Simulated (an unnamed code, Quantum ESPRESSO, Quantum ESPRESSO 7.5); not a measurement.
# Work function of Mg(0001), 4 layers, one monolayer of Zn on top sites

Wanted: work functions and the surface dipole of Mg(0001), 4 layers, one monolayer of Zn on top sites at several levels, with their cost.

Calculated with Quantum ESPRESSO 7.5; plane-wave DFT, PBE, GBRV ultrasoft pseudopotentials (geometry and cross-check by the unnamed code with PAW datasets; geometry under PBE).

## 1. The structure

The cell holds 5 atoms: 4 Mg and 1 Zn. Its edges and angles: a = 3.210 Å, b = 3.210 Å, c = 26.820 Å, α = 90.0°, β = 90.0°, γ = 60.0°. It derives from Mg. Vacuum lies along c.

## 2. Geometry from the unnamed code

A relaxation in the unnamed code fixes the structure of this slab for the runs on it.

input.yaml reads:

```yaml
crystal:
  lattice:
    - [3.21, 0.0, 0.0]
    - [1.605, 2.7799415461, 0.0]
    - [0.0, 0.0, 26.81956]
  atoms:
    - { symbol: Mg, position: [0.6666666667, 0.6666666667, 0.3094756215] }
    - { symbol: Mg, position: [0.0, 0.0, 0.4066628983] }
    - { symbol: Mg, position: [0.6666666667, 0.6666666667, 0.503850175] }
    - { symbol: Mg, position: [0.0, 0.0, 0.6010374518] }
    - { symbol: Zn, position: [0.0, 0.0, 0.699100209] }
kpoints:
  mp_grid: { grid: [12, 12, 1] }
hamiltonian:
  xc: pbe
scf:
  occupations: { method: fermi_dirac, width: 0.1 }
  convergence: { dr2_threshold: 1.0e-08 }
efield:
  axis: 3
  dipole_correction: true
  ramp_position: 0.97
  ramp_width: 0.04
relax:
  f_tol: 0.01
  constraints: [{ sites: [0, 1] }]
output:
  write_potential: true
  write_density: true
  volumetric_format: npy
```

On the command line:

```sh
dft run input.yaml --threads 4 --pin off --max-ram 8192MiB --backend cpu --events-out ev --progress --plain --runs-dir out
```

Numbers of over 12 decimals in the logs are rounded to 6 here.

The log of the run:

```text
Engine: dft, aarch64-unknown-linux-gnu
Pseudopotentials: kind: paw
Pseudopotential: Mg, paw, valence charge 10, recommended cutoff 420 eV (normal), Mg.paw
Pseudopotential: Zn, paw, valence charge 12, recommended cutoff 420 eV (normal), Zn.paw
Functional definition: PBE
  parameter kappa = 0.804
  parameter beta = 0.066725
  exchange = pbe_x(kappa = kappa, mu = beta*pi^2/3)
  correlation = pbe_c(beta = beta)
Crystal: 5 atoms, lattice volume = 239.327 Å³
Basis set: ecut = 420 eV, 4745 PW (Γ), exchange–correlation on 48×48×360 points (8 copies of the dense FFT grid, shifted against one another)
Bands: 32, of which v1, the nominal top of the filled ones, is band 26 counted from 1 (25 counted from 0)
Symmetry: 6 space group operations
Space group: P3m1 (ITA 156), of the structure as read, at distance tolerance 6.2e-5 Å
k-points: 19 of 144 (time reversal used)
Non-local potential: Mg, projectors of the file, l = 0: 3, l = 1: 2, l = 2: 1
Non-local potential: Zn, projectors of the file, l = 0: 2, l = 1: 2, l = 2: 3, l = 3: 1
PAW form: soft (Blöchl's): semilocal exchange-correlation on the pseudo side does not see the compensation charge
PAW one-centre angular grid: Mg, 110 points (default); XC on 64 Gauss nodes
PAW one-centre angular grid: Zn, 590 points (default); XC on 64 Gauss nodes
Initial density: superposition of atomic densities (neutral atoms: chi_scale 0, normalization atom), corrected by the library's trained network
Initial wavefunctions: pseudopotential atomic-orbital guess
Functional: x = pbe(κ = 0.804, μ = 0.219515), c = pbe(β = 0.066725)
SCF iter   1: F=—  HF=-11013.216382 eV  |F-HF|=—  |Δ(HF+E_count)|=         —  Δρ=2.12e-3  dr2=8.13e-1  ethr=1.77e-3  p=-0.025 e·Å  D=-1.88e-2 V/Å  ΔV_dip=0.50 eV  dr2_dipole=5.12e-1  V_vac-E_F(+/−)=4.15/3.65 eV  ⟨swp⟩=10.6  Hψ=3279  notcnv=0
efield: sawtooth ramp at fractional position 0.9700 (set: `efield.ramp_position`, or a place that a band, a saddle search or an elastic batch's reference lends), width 0.0400; the density the first Hamiltonian is built on has a dipole p = -0.025 e·Å; the dipole correction subtracts the counter field D = -1.88e-2 V/Å, which shifts the + side's vacuum level by +0.50 eV against the − side's; the planar-averaged density in the ramp window peaks in size at 4.3e-5 e/Å³
preconditioner: auto → LDOS  [metal: Δε(μ)=0.092 eV  Ē_g=7.042 eV  σ=0.100 eV  W_gap=0.22  n_scr=18 (ndim 8)  ℏωp=10.7 eV  f_vac=0.469  D(μ)=2.73/eV (n_scr^D=12)  β→1.0]
SCF iter   2: F=—  HF=-11013.190211 eV  |F-HF|=—  |Δ(HF+E_count)|=   2.62e-2  Δρ=8.38e-4  dr2=2.03e-2  ethr=1.56e-3  p=-0.018 e·Å  D=-1.38e-2 V/Å  ΔV_dip=0.37 eV  dr2_dipole=1.40e-2  V_vac-E_F(+/−)=4.13/3.76 eV  ⟨swp⟩=1.5  Hψ=779  notcnv=0
SCF iter   3: F=—  HF=-11013.189887 eV  |F-HF|=—  |Δ(HF+E_count)|=   3.23e-4  Δρ=7.99e-4  dr2=3.14e-3  ethr=3.90e-5  p=-0.015 e·Å  D=-1.14e-2 V/Å  ΔV_dip=0.31 eV  dr2_dipole=1.48e-5  V_vac-E_F(+/−)=4.06/3.75 eV  ⟨swp⟩=2.0  Hψ=841  notcnv=0
SCF iter   4: F=—  HF=-11013.189237 eV  |F-HF|=—  |Δ(HF+E_count)|=   6.50e-4  Δρ=2.65e-4  dr2=1.09e-4  ethr=6.03e-6  p=-0.016 e·Å  D=-1.21e-2 V/Å  ΔV_dip=0.32 eV  dr2_dipole=1.25e-6  V_vac-E_F(+/−)=4.08/3.75 eV  ⟨swp⟩=2.0  Hψ=835  notcnv=0
SCF iter   5: F=—  HF=-11013.189194 eV  |F-HF|=—  |Δ(HF+E_count)|=   4.34e-5  Δρ=9.86e-5  dr2=2.65e-5  ethr=2.10e-7  p=-0.016 e·Å  D=-1.21e-2 V/Å  ΔV_dip=0.33 eV  dr2_dipole=3.30e-6  V_vac-E_F(+/−)=4.08/3.75 eV  ⟨swp⟩=2.0  Hψ=798  notcnv=0
SCF iter   6: F=—  HF=-11013.189234 eV  |F-HF|=—  |Δ(HF+E_count)|=   3.97e-5  Δρ=2.64e-5  dr2=2.26e-6  ethr=5.09e-8  p=-0.016 e·Å  D=-1.22e-2 V/Å  ΔV_dip=0.33 eV  dr2_dipole=1.33e-7  V_vac-E_F(+/−)=4.08/3.75 eV  ⟨swp⟩=2.0  Hψ=778  notcnv=0
SCF iter   7: F=—  HF=-11013.189207 eV  |F-HF|=—  |Δ(HF+E_count)|=   2.64e-5  Δρ=7.01e-6  dr2=1.73e-7  ethr=4.34e-9  p=-0.016 e·Å  D=-1.22e-2 V/Å  ΔV_dip=0.33 eV  dr2_dipole=3.39e-8  V_vac-E_F(+/−)=4.08/3.75 eV  ⟨swp⟩=2.0  Hψ=811  notcnv=0
SCF iter   8: F=—  HF=-11013.189207 eV  |F-HF|=—  |Δ(HF+E_count)|=   1.16e-8  Δρ=1.04e-6  dr2=1.09e-8  ethr=3.33e-10  p=-0.016 e·Å  D=-1.23e-2 V/Å  ΔV_dip=0.33 eV  dr2_dipole=6.66e-9  V_vac-E_F(+/−)=4.08/3.75 eV  ⟨swp⟩=2.0  Hψ=807  notcnv=0
SCF iter   9: F=-11013.189207 eV  HF=-11013.189207 eV  |F-HF|=4.38e-10  |Δ(HF+E_count)|=   2.02e-9  Δρ=2.36e-7  dr2=5.54e-10  ethr=1.92e-11  p=-0.016 e·Å  D=-1.23e-2 V/Å  ΔV_dip=0.33 eV  dr2_dipole=1.22e-10  V_vac-E_F(+/−)=4.08/3.75 eV  ⟨swp⟩=8.1  Hψ=3482  notcnv=0
SCF 1 converged in 9 iterations: F = -11013.189207 eV  dr2 = 5.54e-10
  greatest PAW one-centre occupation: 1.000 electrons in one spin orbital (limit 2), on the Mg atom at site 3 (counted from 0), in its partial waves of l = 0
relax step   1: F+E_penalty+E_count = -11013.18920727 eV  Δ(F+E_penalty+E_count) = +0.000e0 eV  max|allowed force component| = 4.160e-1 eV/Å  Δτ_max = 0.0000 Å  (9 SCF iters, accepted)
Initial density: handed on by an earlier stage of this run
Initial wavefunctions: those handed on with the density
iter 1 solved again at ethr=3.64e-5 eV; its pass at ethr=3.10e-3 eV (dr2=1.89e-2 eV) is discarded
SCF iter   1: F=—  HF=-11013.214944 eV  |F-HF|=—  |Δ(HF+E_count)|=         —  Δρ=6.42e-4  dr2=4.96e-3  ethr=3.64e-5  p=-0.016 e·Å  D=-1.23e-2 V/Å  ΔV_dip=0.33 eV  dr2_dipole=3.78e-4  V_vac-E_F(+/−)=4.08/3.75 eV  ⟨swp⟩=2.0  Hψ=2119  notcnv=0
efield: sawtooth ramp at fractional position 0.9700 (set: `efield.ramp_position`, or a place that a band, a saddle search or an elastic batch's reference lends), width 0.0400; the density the first Hamiltonian is built on has a dipole p = -0.016 e·Å; the dipole correction subtracts the counter field D = -1.23e-2 V/Å, which shifts the + side's vacuum level by +0.33 eV against the − side's; the planar-averaged density in the ramp window peaks in size at 5.2e-6 e/Å³
preconditioner: auto → LDOS  [metal: Δε(μ)=0.118 eV  Ē_g=7.158 eV  σ=0.100 eV  W_gap=0.29  n_scr=18 (ndim 8)  ℏωp=10.7 eV  f_vac=0.466  D(μ)=2.77/eV (n_scr^D=12)  β→1.0]
SCF iter   2: F=—  HF=-11013.214707 eV  |F-HF|=—  |Δ(HF+E_count)|=   2.37e-4  Δρ=7.37e-4  dr2=1.28e-3  ethr=9.55e-6  p=-0.016 e·Å  D=-1.24e-2 V/Å  ΔV_dip=0.33 eV  dr2_dipole=2.16e-4  V_vac-E_F(+/−)=4.08/3.75 eV  ⟨swp⟩=2.1  Hψ=828  notcnv=0
SCF iter   3: F=—  HF=-11013.214408 eV  |F-HF|=—  |Δ(HF+E_count)|=   2.99e-4  Δρ=3.04e-4  dr2=2.05e-4  ethr=2.46e-6  p=-0.016 e·Å  D=-1.22e-2 V/Å  ΔV_dip=0.33 eV  dr2_dipole=7.64e-6  V_vac-E_F(+/−)=4.08/3.75 eV  ⟨swp⟩=2.0  Hψ=788  notcnv=0
[...]
SCF iter   3: F=—  HF=-11013.224104 eV  |F-HF|=—  |Δ(HF+E_count)|=   6.16e-4  Δρ=4.32e-4  dr2=6.08e-4  ethr=4.03e-6  p=-0.015 e·Å  D=-1.16e-2 V/Å  ΔV_dip=0.31 eV  dr2_dipole=1.68e-4  V_vac-E_F(+/−)=4.06/3.75 eV  ⟨swp⟩=2.0  Hψ=793  notcnv=0
SCF iter   4: F=—  HF=-11013.223953 eV  |F-HF|=—  |Δ(HF+E_count)|=   1.51e-4  Δρ=7.28e-5  dr2=6.84e-5  ethr=1.17e-6  p=-0.015 e·Å  D=-1.15e-2 V/Å  ΔV_dip=0.31 eV  dr2_dipole=2.77e-5  V_vac-E_F(+/−)=4.06/3.75 eV  ⟨swp⟩=2.0  Hψ=708  notcnv=0
SCF iter   5: F=—  HF=-11013.223980 eV  |F-HF|=—  |Δ(HF+E_count)|=   2.70e-5  Δρ=4.35e-5  dr2=4.70e-6  ethr=1.32e-7  p=-0.015 e·Å  D=-1.15e-2 V/Å  ΔV_dip=0.31 eV  dr2_dipole=1.95e-8  V_vac-E_F(+/−)=4.06/3.75 eV  ⟨swp⟩=2.0  Hψ=741  notcnv=0
SCF iter   6: F=—  HF=-11013.223950 eV  |F-HF|=—  |Δ(HF+E_count)|=   2.98e-5  Δρ=5.71e-6  dr2=8.23e-7  ethr=9.05e-9  p=-0.015 e·Å  D=-1.15e-2 V/Å  ΔV_dip=0.31 eV  dr2_dipole=3.31e-7  V_vac-E_F(+/−)=4.06/3.75 eV  ⟨swp⟩=2.0  Hψ=814  notcnv=0
SCF iter   7: F=-11013.223950 eV  HF=-11013.223950 eV  |F-HF|=1.02e-8  |Δ(HF+E_count)|=   6.68e-8  Δρ=1.64e-6  dr2=9.33e-9  ethr=1.92e-11  p=-0.015 e·Å  D=-1.15e-2 V/Å  ΔV_dip=0.31 eV  dr2_dipole=5.17e-12  V_vac-E_F(+/−)=4.06/3.75 eV  ⟨swp⟩=8.2  Hψ=3915  notcnv=0
SCF 3 converged in 7 iterations: F = -11013.223950 eV  dr2 = 9.33e-9
  greatest PAW one-centre occupation: 1.000 electrons in one spin orbital (limit 2), on the Mg atom at site 2 (counted from 0), in its partial waves of l = 0
relax step   3: F+E_penalty+E_count = -11013.22394979 eV  Δ(F+E_penalty+E_count) = -9.609e-3 eV  max|allowed force component| = 2.331e-2 eV/Å  Δτ_max = 0.1124 Å  (7 SCF iters, accepted)
[...]
relax step   4: F+E_penalty+E_count = -11013.22392433 eV  Δ(F+E_penalty+E_count) = +2.545e-5 eV  max|allowed force component| = 2.358e-2 eV/Å  Δτ_max = 0.0404 Å  (8 SCF iters, rejected (line search))
SCF iter   1: F=—  HF=-11013.224093 eV  |F-HF|=—  |Δ(HF+E_count)|=         —  Δρ=2.55e-4  dr2=1.47e-3  ethr=3.13e-5  p=-0.015 e·Å  D=-1.14e-2 V/Å  ΔV_dip=0.31 eV  dr2_dipole=4.15e-4  V_vac-E_F(+/−)=4.06/3.76 eV  ⟨swp⟩=3.5  Hψ=1364  notcnv=0
efield: sawtooth ramp at fractional position 0.9700 (set: `efield.ramp_position`, or a place that a band, a saddle search or an elastic batch's reference lends), width 0.0400; the density the first Hamiltonian is built on has a dipole p = -0.015 e·Å; the dipole correction subtracts the counter field D = -1.14e-2 V/Å, which shifts the + side's vacuum level by +0.31 eV against the − side's; the planar-averaged density in the ramp window peaks in size at 4.6e-6 e/Å³
preconditioner: auto → LDOS  [metal: Δε(μ)=0.157 eV  Ē_g=7.095 eV  σ=0.100 eV  W_gap=0.37  n_scr=18 (ndim 8)  ℏωp=10.7 eV  f_vac=0.462  D(μ)=2.65/eV (n_scr^D=12)  β→1.0]
SCF iter   2: F=—  HF=-11013.224121 eV  |F-HF|=—  |Δ(HF+E_count)|=   2.80e-5  Δρ=1.24e-4  dr2=7.41e-4  ethr=2.83e-6  p=-0.015 e·Å  D=-1.15e-2 V/Å  ΔV_dip=0.31 eV  dr2_dipole=2.40e-4  V_vac-E_F(+/−)=4.06/3.76 eV  ⟨swp⟩=1.9  Hψ=794  notcnv=0
SCF iter   3: F=—  HF=-11013.224092 eV  |F-HF|=—  |Δ(HF+E_count)|=   2.92e-5  Δρ=6.03e-5  dr2=7.38e-5  ethr=1.42e-6  p=-0.015 e·Å  D=-1.14e-2 V/Å  ΔV_dip=0.31 eV  dr2_dipole=3.18e-5  V_vac-E_F(+/−)=4.06/3.75 eV  ⟨swp⟩=1.2  Hψ=616  notcnv=0
SCF iter   4: F=—  HF=-11013.224131 eV  |F-HF|=—  |Δ(HF+E_count)|=   3.94e-5  Δρ=1.04e-4  dr2=2.42e-5  ethr=1.42e-7  p=-0.015 e·Å  D=-1.15e-2 V/Å  ΔV_dip=0.31 eV  dr2_dipole=2.89e-6  V_vac-E_F(+/−)=4.06/3.75 eV  ⟨swp⟩=2.0  Hψ=792  notcnv=0
SCF iter   5: F=—  HF=-11013.224122 eV  |F-HF|=—  |Δ(HF+E_count)|=   8.66e-6  Δρ=2.95e-5  dr2=1.67e-6  ethr=4.66e-8  p=-0.015 e·Å  D=-1.15e-2 V/Å  ΔV_dip=0.31 eV  dr2_dipole=1.70e-9  V_vac-E_F(+/−)=4.06/3.75 eV  ⟨swp⟩=2.0  Hψ=802  notcnv=0
SCF iter   6: F=—  HF=-11013.224096 eV  |F-HF|=—  |Δ(HF+E_count)|=   2.60e-5  Δρ=3.57e-6  dr2=5.16e-8  ethr=3.20e-9  p=-0.015 e·Å  D=-1.15e-2 V/Å  ΔV_dip=0.31 eV  dr2_dipole=1.07e-8  V_vac-E_F(+/−)=4.06/3.75 eV  ⟨swp⟩=2.0  Hψ=765  notcnv=0
SCF iter   7: F=-11013.224096 eV  HF=-11013.224096 eV  |F-HF|=3.44e-9  |Δ(HF+E_count)|=   2.21e-8  Δρ=6.81e-7  dr2=5.33e-9  ethr=1.92e-11  p=-0.015 e·Å  D=-1.15e-2 V/Å  ΔV_dip=0.31 eV  dr2_dipole=6.57e-10  V_vac-E_F(+/−)=4.06/3.75 eV  ⟨swp⟩=9.0  Hψ=3640  notcnv=0
SCF 5 converged in 7 iterations: F = -11013.224096 eV  dr2 = 5.33e-9
relax step   5: F+E_penalty+E_count = -11013.22409623 eV  Δ(F+E_penalty+E_count) = -1.464e-4 eV  max|allowed force component| = 1.711e-3 eV/Å  Δτ_max = 0.0141 Å  (7 SCF iters, accepted)
NSCF: frozen V_eff on 19 k-points
the band table was solved once a step of the walk had ended and its energy, with any forces and stress, was formed, with the checks that follow a solve (2994 applications of the Hamiltonian). They found nothing against the state; the energy, forces and stress were not computed again (output.eigenvalues in the input reference)
WARN: The input density's exchange-correlation potential varies sharply where the density is thin. Do not read a vacuum level from v_tot or v_xc, or from such a field of the output density. On a cell that repeats whose density bears no net charge and no dipole along the vacuum's axis use v_es (v_loc + v_h of the components); under efield.dipole_correction with no amplitude use v_es + v_field, which holds any external [...]
SCF converged after 7 iterations
Free energy (F): -11013.224096 eV
Harris-Foulkes:  -11013.224096 eV  (|F-HF|=3.44e-9)
Internal energy: -11013.140450 eV  (E = F + TS)
E sigma→0 (E₀):  -11013.182273 eV
Entropy (-TS):   -0.083646 eV (-16.729 meV/atom)
Fermi energy:    0.757683 eV
Dipole field:    D = -0.011500 V/Å  (p = -0.015210 e·Å, saw-weighted, corrected)
Work function:   Φ+ = 4.0613 eV   Φ− = 3.7529 eV
Levels:          The Fermi level and band energies are counted from a zero that moves with the ramp; work functions are not
--- Per-component energies (eV) ---
  E_band       = -1689.861984
  E_kinetic    = 426.700857
  E_local      = -39828.334623  (includes V_loc(G=0)·N_el)
  E_nonlocal   = 995.434913
  E_hartree    = 18709.502705
  E_xc         = -247.957076
  E_vxc        = -194.433345  (∫ρ·V_xc dr)
  E_paw        = -2996.892974  (= ΣΔE_a)
  E_vpaw       = -508.591156  (= ΣTr[D̂ρ^β])
  E_aug_tail   = -0.000387  (compensation charges beyond the density's cutoff)
  E_efield     = 0.000087  (sawtooth field / dipole correction)
  E_vefield    = 0.362370  (∫n·V_field dr)
  E_ewald      = 11928.406046
  E_smearing   = -0.083646  (= −TS)
  E_closure    = 0.000000  (closes the sum)
  Σ components = -11013.224096   (vs F -11013.224096, Δ=0.00e0)
--- Forces (eV/Å), atoms counted from 1 ---
  atom   1  Mg     0.00000000    -0.00000000    -0.03610554
  atom   2  Mg    -0.00000000     0.00000000     0.03314395
  atom   3  Mg    -0.00000000    -0.00000000     0.00052203
  atom   4  Mg     0.00000000     0.00000000     0.00171104
  atom   5  Zn    -0.00000000    -0.00000000     0.00073086
  max |Σ_I F_I| component: 2.35e-6 eV/Å
--- Band table (eV; the first three rows and the last of 19) ---
  k-point 0: bands = [... 22 lower, -5.4353, -4.6901, -3.4703, -1.7949, -0.2665, 1.5904, 3.2329, 4.2340, ... 2 higher]
  k-point 1: bands = [... 22 lower, -5.3025, -4.5605, -3.3393, -1.6615, -0.1362, 1.7210, 3.3601, 4.3653, ... 2 higher]
  k-point 2: bands = [... 22 lower, -4.8995, -4.1673, -2.9461, -1.2634, 0.2525, 2.1059, 3.7349, 4.7567, ... 2 higher]
  k-point 18: bands = [... 22 lower, 0.4102, 0.4200, 0.5457, 0.9750, 1.0500, 1.1527, 1.9440, 2.4189, ... 2 higher]
--- Relaxed structure (5 steps of the walk, 4 accepted, 0 SCFs on fresh bases) ---
  F+E_penalty+E_count = -11013.22409623 eV   max|allowed force component| = 1.711e-3 eV/Å
  atoms:
    - { symbol: Mg, position: [0.666667, 0.666667, 0.3094756215] }
    - { symbol: Mg, position: [0, 0, 0.406663] }
    - { symbol: Mg, position: [0.666667, 0.666667, 0.503122] }
    - { symbol: Mg, position: [-1.3069880209750397e-18, 0, 0.599817] }
    - { symbol: Zn, position: [6.638522329834428e-18, 0, 0.705298] }
```

It took 12 s on 4 threads of Arm Neoverse V1, shared host; peak memory 0.55 GiB; 47 s of CPU time.

Relaxation path:

```
step  energy less that of the first step (eV)  largest force component (eV/Å)
   1                                   0.0000                          0.4160
   2                                  -0.0251                          0.1856
   3                                  -0.0347                          0.0233
   4                                  -0.0347                          0.0236
   5                                  -0.0349                          0.0017
```

Relaxation step 4 was tried and not accepted.

The atoms that moved most (Å):

```csv
atom,dx,dy,dz,length
Zn5,0.000,0.000,0.166,0.166
Mg4,0.000,0.000,-0.033,0.033
Mg3,0.000,0.000,-0.020,0.020
```

Final coordinates:

```xyz
5
Lattice="3.2100 0.0000 0.0000 1.6050 2.7799 0.0000 0.0000 0.0000 26.8196" Properties=species:S:1:pos:R:3
Mg    3.2100    1.8533    8.3000
Mg    0.0000    0.0000   10.9065
Mg    3.2100    1.8533   13.4935
Mg    0.0000    0.0000   16.0868
Zn    0.0000    0.0000   18.9158
```

The relaxation lowers the energy by 7 meV an atom. Held were the atoms numbered 1 and 2; the forces quoted are those on the free ones.

Read from the output:

* free energy: -11013.2241 eV
* energy at zero smearing: -11013.1823 eV
* smearing term TS: 0.08365 eV
* Fermi energy: 0.7577 eV
* symmetry operations: 6
* work function of the upper face: 4.061 eV
* work function of the lower face: 3.753 eV
* dipole along the normal: -0.01521 e·Å

(Continued in part 2 of 6.)

[Logs are printed without paths, hosts, clocks, repeated set-up lines and the standing remarks that a program may print on its own settings, such as how far it seeks lower states.]

[Hosts, paths, dates, database ids (printed as entryN), source tags and the programs' standing remarks are cut or masked in the printed files.]

[Maps of the electrostatic potential energy from the unnamed code leave out the sawtooth potential of an applied field or a dipole correction, so their vacuum need not be flat; planar profiles and work functions include it.]
